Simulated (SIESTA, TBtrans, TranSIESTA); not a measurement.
# Green-function transport: BN in line between two Ru chains (relaxed at zero bias, lead layers held), part 6 of 6

Wanted: T(E) and the current-voltage curve of BN in line between two Ru chains (relaxed at zero bias, lead layers held). The current runs along the third cell vector; the first and last atoms are layers of the leads.

SIESTA 5.4.2, TranSIESTA 5.4.2 and TBtrans 5.4.2; PBE, numerical atomic orbitals (DZP), PseudoDojo norm-conserving files converted to PSML; Green functions with half-infinite leads (the session's first sound run).

So far, transmission at the Fermi level: step 5 (T(E) at 0 V, case first run) 0.906; step 12 (bias 1.2 V) 0.921; step 15 (case bias reversed, bias -0.3 V) 0.898; step 16 (case bias reversed, bias -0.6 V) 0.889; step 18 (case bias reversed, bias -0.9 V) 0.880.

## (21) The junction at zero bias: mesh = 200 and basis = "SZ"

This step: PBE, numerical atomic orbitals (SZ), PseudoDojo norm-conserving files converted to PSML; open system by non-equilibrium Green functions (TranSIESTA 5.4.2).

Changed here: mesh cutoff 200 Ry, basis SZ. The real-space mesh must resolve the hardest pseudopotential. The electrode was run again at this level first.

Input file DEV.fdf:

```
SystemLabel DEV
NumberOfAtoms 14
NumberOfSpecies 3
%block ChemicalSpeciesLabel
  1 44 Ru
  2 5 B
  3 7 N
%endblock ChemicalSpeciesLabel
LatticeConstant 1.0 Ang
%block LatticeVectors
  9.000000 0.000000 0.000000
  0.000000 9.000000 0.000000
  0.000000 0.000000 29.625000
%endblock LatticeVectors
AtomicCoordinatesFormat Ang
%block AtomicCoordinatesAndAtomicSpecies
  4.500000 4.500000 1.125000 1
  4.500000 4.500000 3.375000 1
  4.500000 4.500000 5.625000 1
  4.500000 4.500000 7.875000 1
  4.500000 4.500000 10.054979 1
  4.500000 4.500000 12.205525 1
  4.500000 4.500000 14.241594 2
  4.500000 4.500000 15.556855 3
  4.500000 4.500000 17.407377 1
  4.500000 4.500000 19.525904 1
  4.500000 4.500000 21.750000 1
  4.500000 4.500000 24.000000 1
  4.500000 4.500000 26.250000 1
  4.500000 4.500000 28.500000 1
%endblock AtomicCoordinatesAndAtomicSpecies
XC.Functional GGA
XC.Authors PBE
PAO.BasisSize SZ
PAO.EnergyShift 0.01 Ry
PAO.SplitNorm 0.15
Mesh.Cutoff 200 Ry
ElectronicTemperature 300 K
Spin non-polarized
MaxSCFIterations 200
SCF.MustConverge true
SCF.DM.Tolerance 0.002
SCF.H.Tolerance 0.03 eV
TS.SCF.DM.Tolerance 0.0001
TS.SCF.H.Tolerance 2.205e-04 Ry
SCF.Mixer.Method Pulay
SCF.Mixer.Weight 0.1
SCF.Mixer.History 10
WriteMullikenPop 1
%block kgrid.MonkhorstPack
  1 0 0 0.0
  0 1 0 0.0
  0 0 6 0.0
%endblock kgrid.MonkhorstPack
%block TS.Elecs
  Left
  Right
%endblock TS.Elecs
%block TS.Elec.Left
  HS ELEC.TSHS
  DM-init bulk
  chemical-potential Left
  semi-inf-direction -A3
  electrode-position 1
  bulk true
  Eta 0.0001 eV
  Out-of-core true
  tbt.Out-of-core false
%endblock TS.Elec.Left
%block TS.Elec.Right
  HS ELEC.TSHS
  DM-init bulk
  chemical-potential Right
  semi-inf-direction +A3
  electrode-position end -1
  bulk true
  Eta 0.0001 eV
  Out-of-core true
  tbt.Out-of-core false
%endblock TS.Elec.Right
%block TS.ChemPots
  Left
  Right
%endblock TS.ChemPots
%block TS.ChemPot.Left
  mu V/2
  contour.eq
    begin
      C-Left
      T-Left
    end
%endblock TS.ChemPot.Left
%block TS.Contour.C-Left
  part circle
  from -100.0 eV + V/2 to -10 kT + V/2
  points 40
  method g-legendre
%endblock TS.Contour.C-Left
%block TS.Contour.T-Left
  part tail
  from prev to inf
  points 10
  method g-fermi
%endblock TS.Contour.T-Left
%block TS.ChemPot.Right
  mu -V/2
  contour.eq
    begin
      C-Right
      T-Right
    end
%endblock TS.ChemPot.Right
%block TS.Contour.C-Right
  part circle
  from -100.0 eV - V/2 to -10 kT - V/2
  points 40
  method g-legendre
%endblock TS.Contour.C-Right
%block TS.Contour.T-Right
  part tail
  from prev to inf
  points 10
  method g-fermi
%endblock TS.Contour.T-Right
TS.Elecs.Neglect.Principal true
TS.Contours.Eq.Pole 2.5 eV
%block TS.Contours.nEq
  neq
%endblock TS.Contours.nEq
%block TS.Contour.nEq.neq
  part line
  from -|V|/2 - 5 kT to |V|/2 + 5 kT
  delta 0.02 eV
  method mid-rule
%endblock TS.Contour.nEq.neq
SaveElectrostaticPotential true
DM.UseSaveDM true
SolutionMethod transiesta
TS.Voltage 0 eV
TS.SCF.dQ.Converge false
TS.Contours.nEq.Eta 0.005 eV
```

Command:

```sh
$ OMP_NUM_THREADS=1 mpirun -n 4 siesta DEV.fdf > main.v0.scf0.out
```

The program printed:

```text
[...]
initatomlists: Number of atoms, orbitals, and projectors:     14   128   232
siesta: k-grid: Number of k-points = 4
ts: Voltage                                         =    0.0000 Volts
Attempting to read DM, EDM from TSDE file... Failed...
Attempting to read DM from file... Failed...
InitMesh: MESH = 80 x 80 x 256 = 1638400
[...]
iscf     Eharris(eV)        E_KS(eV)     FreeEng(eV)     dDmax    Ef(eV) dHmax(eV)
[...]
ts-scf:   15   -42242.984799   -42242.990971   -42242.990971  0.000689 -3.195948  0.052044
[...]
ts-q:    71.490    63.445     0.625    63.445     0.543  0.103E+00
ts-scf:   18   -42243.002037   -42243.002313   -42243.002313  0.000052 -3.195948  0.001521
[...]
SCF Convergence by DM+H criterion
max |DM_out - DM_in|         :     0.0000522529
max |H_out - H_in|      (eV) :     0.0015208353
     Q(TS) - Q(dev)          :     0.1027483447
SCF cycle converged after 18 iterations
Total charge                  [Q]  :    200.10275
Excess charge                [dQ]  :  1.02748E-01
siesta:         Total =  -33282.477053
siesta:         Fermi =      -3.195948
dhscf: Vacuum level (max, mean) =    1.062424    0.346973 eV
Job completed
```

Run time: 20 s. Hardware: 4 MPI ranks of Arm Neoverse V1, shared host; peak memory 0.82 GiB.

This step gave:

- orbitals: 128
- excess charge of the open region: 0.103 e

The open region is not held to a fixed charge; it ends 0.10 electron over neutrality, which is much: levels can be shifted. The largest force on an atom between the electrode layers and over 3 Å from them is 3.3 eV/Å.

## (22) Transmission at zero bias: mesh = 200 and basis = "SZ"

This step: PBE, numerical atomic orbitals (SZ), PseudoDojo norm-conserving files converted to PSML; open system by non-equilibrium Green functions (TBtrans 5.4.2).

Input file TBT.fdf:

```
TS.Voltage 0 eV
%block TBT.k
  1 0 0 0.0
  0 1 0 0.0
  0 0 1 0.0
%endblock TBT.k
%block TBT.Contour.line
  from -2.0125 eV to 2.0125 eV
  delta 0.025 eV
  method mid-rule
%endblock TBT.Contour.line
TBT.T.Bulk true
TBT.DOS.Gf true
TBT.T.Eig 3
TBT.Elecs.Eta 0.0001 eV
TBT.DOS.A true
TBT.Current.Orb true
%include DEV.fdf
```

Command:

```sh
$ OMP_NUM_THREADS=1 mpirun -n 4 tbtrans TBT.fdf > main.v0.tbt0.out
```

The program printed:

```text
[set-up: chosen lines alone; mixer, timer, moment and ruler lines and repeats of a warning are left out throughout]
                           *  WELCOME TO TBtrans  *
reinit: Reading from file TBT.fdf
reinit: System Label: DEV
tbt: Number of transport k-points = 1
tbt: Electronic temperature (reference)             =  300.0000 K
tbt: No applied bias
tbt:           >> Electrodes <<
tbt: >> Left
tbt:   Chemical shift                               =    0.000000 eV
tbt:   Electronic temperature                       =  300.000000 K
[...]
tbt:   Electronic temperature                       =  300.000000 K
tbt:   Electrode self-energy imaginary Eta          =  0.1000E-03 eV
ts:              >> TBtrans contour <<
 Left principal cell is perfect!
 Right principal cell is perfect!
Region (6): [A]-device
  [ 5 -- 10 ]
  [ 1 -- 4 ]
  [ 5 -- 7 ]
  [ 11 -- 14 ]
  [ 7 -- 10 ]
Region (2): [TRI] device region
tbt: [memory] sum of electrode and sparse: 302.664 kB
tbt: Estimated file size of DEV.TBT.nc: 1.119 MB
[...]
Currents (ensure entire Fermi function window):
Left -> Right, V [V] / I [A]:  0.00000     V /  0.00000     A
Left -> Right, V [V] / P [W]:  0.00000     V /  0.00000     W
```

It took 0.97 s on 4 MPI ranks; peak memory 0.21 GiB.

This step gave:

```yaml
transmission_at_the_fermi_level: 1.020
conductance: 1.020 G₀
thermopower: -0.1944 μV/K
```

One spin. The transmission by energy, zero at the Fermi level:

```tsv
energy (eV)	transmission
-2.000	0.907
-1.900	0.825
-1.800	0.824
-1.700	0.828
-1.600	0.837
-1.500	0.849
-1.400	0.863
-1.300	0.878
-1.200	0.893
-1.100	0.909
-1.000	0.925
-0.900	0.940
-0.800	0.955
-0.700	0.968
-0.600	0.980
-0.500	0.990
-0.400	0.999
-0.300	1.01
-0.200	1.01
-0.100	1.02
0.000	1.02
0.100	1.02
0.200	1.02
0.300	1.03
0.400	1.03
0.500	1.03
0.600	1.03
0.700	1.04
0.800	1.04
0.900	1.05
1.000	1.06
1.100	1.07
1.200	1.09
1.300	1.11
1.400	1.14
1.500	1.17
1.600	1.15
1.700	1.18
1.800	1.22
1.900	1.25
2.000	1.27
```

The conductance is 1.02 G0, 13 % over that of the case first run. The largest eigenchannels at the Fermi level pass 0.44, 0.44 and 0.13.

## (23) Current against voltage, case mesh cutoff 200 Ry, basis SZ

This step: PBE, numerical atomic orbitals (SZ), PseudoDojo norm-conserving files converted to PSML; open system by non-equilibrium Green functions (SIESTA post-processed).

The current through one cell, both spins by bias:

```tsv
bias (V)	self-consistent (μA)	from the zero-bias transmission (μA)
0.000	0	0
0.300	24.2	23.7
0.600	49.1	47.3
```

## (24) What came out

* conductance, first run: 0.906 G₀
* conductance, mesh cutoff 200 Ry, basis SZ: 1.02 G₀
* largest force component left on a free atom in the relaxation shown, at its settings: 0.0407 eV/Å
* current at 1.2 V, first run: 85.6 μA
* current at -0.9 V, bias reversed: -61.9 μA
* current at 0.6 V, mesh cutoff 200 Ry, basis SZ: 49.1 μA

The junction conducts 0.906 G0 at zero bias and carries 85.6 μA at 1.2 V. At ±0.9 V the two polarities differ by a factor of 1.04. In the case first run the junction passes 15 % of what the lead's channels allow. At 1.2 V the self-consistent current is 1.0 times what the zero-bias transmission gives. The open region's charge is off by over 0.1 electron in 1 of the runs shown, so levels there can be shifted. No spin polarisation was allowed, although thin structures of Ru can carry moments. The leads are evenly spaced chains of single atoms, an idealisation: real ones can dimerise or buckle, and some carry moments. Of the session's 31 records, 10 are not shown: repeated electrode runs and relaxations, cycles of the same form as earlier ones, some side tests of settings, or summaries that rest on unsound runs.

[Logs are printed without paths, hosts, clocks, repeated set-up lines and the standing remarks that a program may print on its own settings, such as how far it seeks lower states.]

[Hosts, paths, dates, database ids (printed as entryN), source tags and the programs' standing remarks are cut or masked in the printed files.]

[The hand estimate by Mott's formula is printed only where it lies within 25 % of the full integral.]
